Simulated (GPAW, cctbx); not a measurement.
# LiFeAg2Cl6: deformation density and structure factors from DFT

Question: by how much does bonding change the X-ray structure factors of LiFeAg2Cl6, how firmly does DFT give the change, and what does a routine refinement make of it?

The cell comes from substitution in a known structure type and wasn't matched to any measured phase. All numbers below are calculated.

## 1. Find the equilibrium geometry

The density hangs on the geometry, so cell and atoms are relaxed first, with the symmetry held. The cutoff is set higher than for the density because stress converges slowly with plane waves.

Settings: GPAW 26.7.0, PBE, 670 eV, 3×3×3 k-points, Fermi–Dirac width 0.05 eV, spin-polarised, BFGS to 0.03 eV/Å.

```text
cell
1.0
     0.000000000    4.720000000    4.720000000
     4.720000000    0.000000000    4.720000000
     4.720000000    4.720000000    0.000000000
Ag Fe Cl Li
2 1 6 1
Direct
0.250000000 0.250000000 0.250000000
0.750000000 0.750000000 0.750000000
0.000000000 0.000000000 0.000000000
0.756200000 0.756200000 0.243800000
0.756200000 0.243800000 0.756200000
0.243800000 0.756200000 0.243800000
0.243800000 0.756200000 0.756200000
0.243800000 0.243800000 0.756200000
0.756200000 0.243800000 0.243800000
0.500000000 0.500000000 0.500000000
```

```console
$ OMP_NUM_THREADS=1 mpirun -n 4 gpaw python run.py > gpaw.log
```

```text
BFGS:    0      -33.463638        0.612015
BFGS:    1      -33.501588        0.456778
BFGS:    2      -33.570612        0.289944
BFGS:    3      -33.575866        0.269407
...
BFGS:    6      -33.663812        0.195790
BFGS:    7      -33.672919        0.061976
BFGS:    8      -33.673829        0.008180
cell  6.8452 6.8452 6.8452  60.00 60.00 60.00
volume 226.802 A^3, largest force 0.008 eV/A, largest stress 0.04 GPa
```

After 8 steps the volume has changed by +7.8 % and the energy by -0.210 eV; the largest stress left is 0.04 GPa. It took 4.4 min on 4 cores of Arm Neoverse V2 (shared host), peak memory 2 GiB.

Relaxed structure: Fm-3m (no. 225), a = 9.6806 Å, b = 9.6806 Å, c = 9.6806 Å, α = 90.00°, β = 90.00°, γ = 90.00°.

| atom | mult. | x | y | z |
| --- | --- | --- | --- | --- |
| Ag1 | 8 | 1/4 | 3/4 | 3/4 |
| Fe1 | 4 | 0 | 0 | 0 |
| Cl1 | 24 | 0 | 0 | 0.7547 |
| Li1 | 4 | 1/2 | 0 | 0 |

## 2. The all-electron density

X-rays see the whole electron density, so the PAW density is rebuilt with its core regions. Subtracting spherical free atoms from the same code cancels the cores and leaves the deformation density Δρ, the part due to bonding.

Settings: PBE, 550 eV, 4×4×4 k-points, Fermi–Dirac width 0.05 eV, spin-polarised; primitive cell of 10 atoms.

```console
$ OMP_NUM_THREADS=1 mpirun -n 4 gpaw python run.py > gpaw.log
```

```text
|iter:   1|       0s |  -34.897036 | -0.48 |       |  +3.0027|
|iter:   2|       3s |  -34.472681 | -1.66 | -1.09 |  +3.1023|
|iter:   3|       6s |  -33.710695 | -1.54 | -1.15 |  +3.8079|
...
|iter:   9|      27s |  -33.636046c| -6.19 | -3.55 |  +4.9969|
|iter:  10|      31s |  -33.636054c| -6.97 | -3.97 |  +4.9962|
|iter:  11|      34s |  -33.636055c| -7.76c| -4.47c|  +4.9958|
```

```text
grid (80, 80, 80)  electrons 225.000  moved by bonding 1.641 e
deformation density beyond 0.5 A of the nuclei: max 0.170, min -0.125 e/A^3
atom        x       y       z   Voronoi charge  moment
Ag1    0.2500  0.2500  0.2500      0.441       0.01
Ag2    0.7500  0.7500  0.7500      0.441       0.01
Fe3    0.0000  0.0000  0.0000      0.301       3.81
Cl4    0.7547  0.7547  0.2453     -0.204       0.08
Cl5    0.7547  0.2453  0.7547     -0.204       0.08
Cl6    0.2453  0.7547  0.2453     -0.204       0.08
Cl7    0.2453  0.7547  0.7547     -0.204       0.08
Cl8    0.2453  0.2453  0.7547     -0.204       0.08
Cl9    0.7547  0.2453  0.2453     -0.204       0.08
Li10   0.5000  0.5000  0.5000      0.040       0.01
mean inner potential of superposed free atoms 11.956 V
total magnetic moment 4.996 muB
```

Deformation density in a plane through the shortest contact of the Fe atom at the origin, in 0.01 e/Å³ (clipped at ±99); x from -1.6 to 4.0 Å, y from 2.4 down to -2.4 Å:

```text
  0   1   3   2   .   .   3   2   1   0   0   0   0   0   1   3
  0   1   2   0   .  -2   2   2   0   0   0   0   0   0   1   2
  0   0   2   5   7   7   3   1   0   0   0   0   0   0   0   1
  0   0   0   3   6   5   1  -1   0   0   1   2   1   0   0   0
  2   0  -3  -4   1  -2  -5  -2   1   2   3   4   3   1   0  -1
  6   4  -3  -5   .  -1  -5   0   6   4  -1   .   1   3   1   0
  8   7   1  27   .   .  10   3   9   3   .   .  -3   3   2   0
  6   4  -3  -6   .  -1  -5   0   6   4  -1   .   1   3   1   0
  2   0  -3  -4   1  -2  -5  -2   1   2   3   4   3   1   0  -1
  0   0   0   3   6   5   1  -1   0   0   1   2   1   0   0   0
  0   0   2   5   7   7   3   1   0   0   0   0   0   0   0   1
  0   1   2   0   .  -2   2   2   0   0   0   0   0   0   1   2
  0   1   3   2   .   .   3   2   1   0   0   0   0   0   1   3
```

Atoms in or within 0.15 Å of the plane: Fe (0.0, 0.0), Cl (2.4, 0.0), Cl (0.0, 2.4), Cl (0.0, -2.4) Å. Dots mark points within about 0.45 Å of a nucleus; large values next to them are atomic features.

Cl gains most (-0.20 e) and Ag loses most (+0.44 e); Cl is the most electronegative element, but the order of the others doesn't follow electronegativity. Such charges fall far short of formal ones, since overlapping free atoms already put density on their neighbours. Along the shortest contact from the Fe atom at the map's origin, Fe–Cl at 2.37 Å, Δρ is +0.06 e/Å³ at the midpoint; the highest value on the line, +0.24, lies at the edge of the range, 0.5 Å from Fe, and is an atomic rather than a bond feature: a modest build-up. At the midpoints of other shortest contacts it is +0.02 (Cl–Li, 2.47 Å) and -0.01 (Cl–Cl, 3.36 Å) e/Å³. Point values carry grid noise of about 0.01 e/Å³. The cell's moment is 5.00 μB; the largest inside an atomic sphere is 3.81 μB. The run needed 11 iterations, 48 s.

## 3. From the density to structure factors

The Fourier components of Δρ, added to those of the free atoms, give the static X-ray structure factors; the Mott–Bethe relation turns them into the Fourier components V of the potential that fast electrons feel.

```text
static structure factors of the conventional cell: F in electrons, V (Mott-Bethe) in volts
   h  k  l      d  |F| table  |F| free   |F| DFT   change   |V| free  |V| DFT  change %
   1  1  1  5.5891    98.122    98.275    97.737   -0.538     0.927    1.012      9.2
   0  2  0  4.8403   126.073   125.938   123.646   -2.292     0.258    0.013    -94.8
   0  2  2  3.4226   317.235   316.777   314.578   -2.199     2.350    2.480      5.5
   1  3  1  2.9188    73.867    73.694    73.386   -0.308     0.614    0.628      2.2
   2  2  2  2.7945   528.038   528.041   530.387    2.347     5.494    5.401     -1.7
   0  4  0  2.4202   670.676   670.132   671.595    1.464     6.774    6.730     -0.6
   1  3  3  2.2209    56.630    56.224    55.908   -0.317     0.388    0.396      2.0
   0  4  2  2.1646   119.301   119.035   119.380    0.346     0.135    0.126     -6.1
   2  4  2  1.9760   274.835   273.739   274.309    0.570     1.613    1.602     -0.7
   3  3  3  1.8630    42.814    42.393    42.000   -0.393     0.232    0.238      3.0
   1  5  1  1.8630    81.667    81.328    81.569    0.241     0.683    0.679     -0.6
   0  4  4  1.7113   568.996   568.804   568.623   -0.181     4.872    4.875      0.1
   1  5  3  1.6363    67.016    66.745    66.756    0.011     0.505    0.505     -0.0
   2  4  4  1.6134   109.235   109.207   110.268    1.061     0.217    0.203     -6.4
```

The largest X-ray change is +2.35 e on 222, 0.4 % of |F|. For electrons V goes as (Z − F)/g², so a change of F counts against Z − F, which is small at low angle and wherever the atoms' terms cancel: |V| of 020 moves by -94.8 % (0.26 to 0.01 V) against -1.8 % in |F|. These compare absolute values; so weak a component may also change sign. The last three rows still change by up to 1.06 e; the table stops while the angles are still low. The tabulated Hartree–Fock atoms differ from the free DFT atoms by up to 1.10 e, so the choice of reference atom matters too.

## 4. Convergence

Cutoff and k-mesh: one is changed at a time, to find what the result needs.

| run | ΔF 222 (e) | ΔF 020 (e) | ΔF 022 (e) | q(Cl) (e) | moved (e) | time |
| --- | --- | --- | --- | --- | --- | --- |
| 550 eV 4×4×4 | +2.347 | -2.292 | -2.199 | -0.204 | 1.641 | 48 s |
| 250 eV 4×4×4 | +2.277 | -2.305 | -2.253 | -0.204 | 1.654 | 15 s |
| 350 eV 4×4×4 | +2.328 | -2.289 | -2.218 | -0.203 | 1.629 | 24 s |
| 750 eV 4×4×4 | +2.350 | -2.293 | -2.198 | -0.203 | 1.642 | 72 s |
| 550 eV 2×2×2 | +2.420 | -2.301 | -2.250 | -0.207 | 1.673 | 25 s |
| 550 eV 2×2×2 | +2.420 | -2.301 | -2.250 | -0.207 | 1.673 | 25 s |

Within 0.05 e of the base on all three: 350 eV 4×4×4 and 750 eV 4×4×4; the cheapest takes 0.51 of the base's time. The largest error, 0.073 e, comes with 550 eV 2×2×2. Times are from shared hosts.

## 5. What a spherical-atom refinement makes of it

Routine crystallography fits spherical atoms. To see the bias, intensities are simulated from tabulated atoms plus the DFT change ΔF, so that bonding alone can misfit (10416 reflections of the full sphere, merged to the counts below, to 0.45 Å, 1.5 % proportional noise plus counting noise, assumed isotropic U as listed, Δρ smeared by the mean U) and refined with cctbx over different ranges.

```
                    range  data      R1  GooF  U Ag1 (true 0.0052)  U Fe1 (true 0.0065)  U Cl1 (true 0.0074)  U Li1 (true 0.0107)  largest shift (Å)  Δρ max, min (e/Å³)
                 all data   314  0.0034  1.07               0.0052               0.0065               0.0074               0.0110             0.0002         0.20, -0.15
 low resolution, d > 0.84    64  0.0027  1.09               0.0053               0.0065               0.0075               0.0120             0.0002         0.08, -0.10
     high order, d < 0.75   231  0.0037  1.05               0.0052               0.0065               0.0074               0.0107             0.0001         0.12, -0.13
occupancies free, d > 0.7    98  0.0026  1.03               0.0053               0.0065               0.0074               0.0110             0.0002         0.08, -0.12
```

With all data GooF is 1.07, so at this noise the bonding hardly shows; the top residual peak lies 0.00 Å from Fe and 2.37 Å from Cl, on the atom. No U is off by more than 3 s.u. at low resolution. With Ag1 held at 1 and the scale free, the other occupancies refine to Fe1 1.000(0.002), Cl1 0.999(0.002) and Li1 0.995(0.019), within three s.u. of full.

## 6. Answer

Bonding moves 1.64 e in the primitive cell of LiFeAg2Cl6 and changes the structure factors of the conventional cell in the table above by at most 2.35 e (222, 0.4 %), and among reflections above 2 % of the strongest by up to 1.8 % (020). The shortest bond, Fe–Cl, has Δρ = +0.06 e/Å³ at its midpoint. Within 0.05 e of the base on all three: 350 eV 4×4×4 and 750 eV 4×4×4; the cheapest takes 0.51 of the base's time. The largest error, 0.073 e, comes with 550 eV 2×2×2. With all data GooF is 1.07, so at this noise the bonding hardly shows. Limits: static density, frozen cores, no spin–orbit coupling; a ferromagnetic start is the only order tried, and the real ground state may be antiferromagnetic or insulating; no Hubbard U on Fe.

[Outputs are excerpts: Python notices, other lines and further rows are left out; steps that failed or that the build refused (PBEsol, TPSS) are not shown.]

[Logs are printed without paths, hosts, clocks, repeated set-up lines and the standing remarks that a program may print on its own settings, such as how far it seeks lower states.]
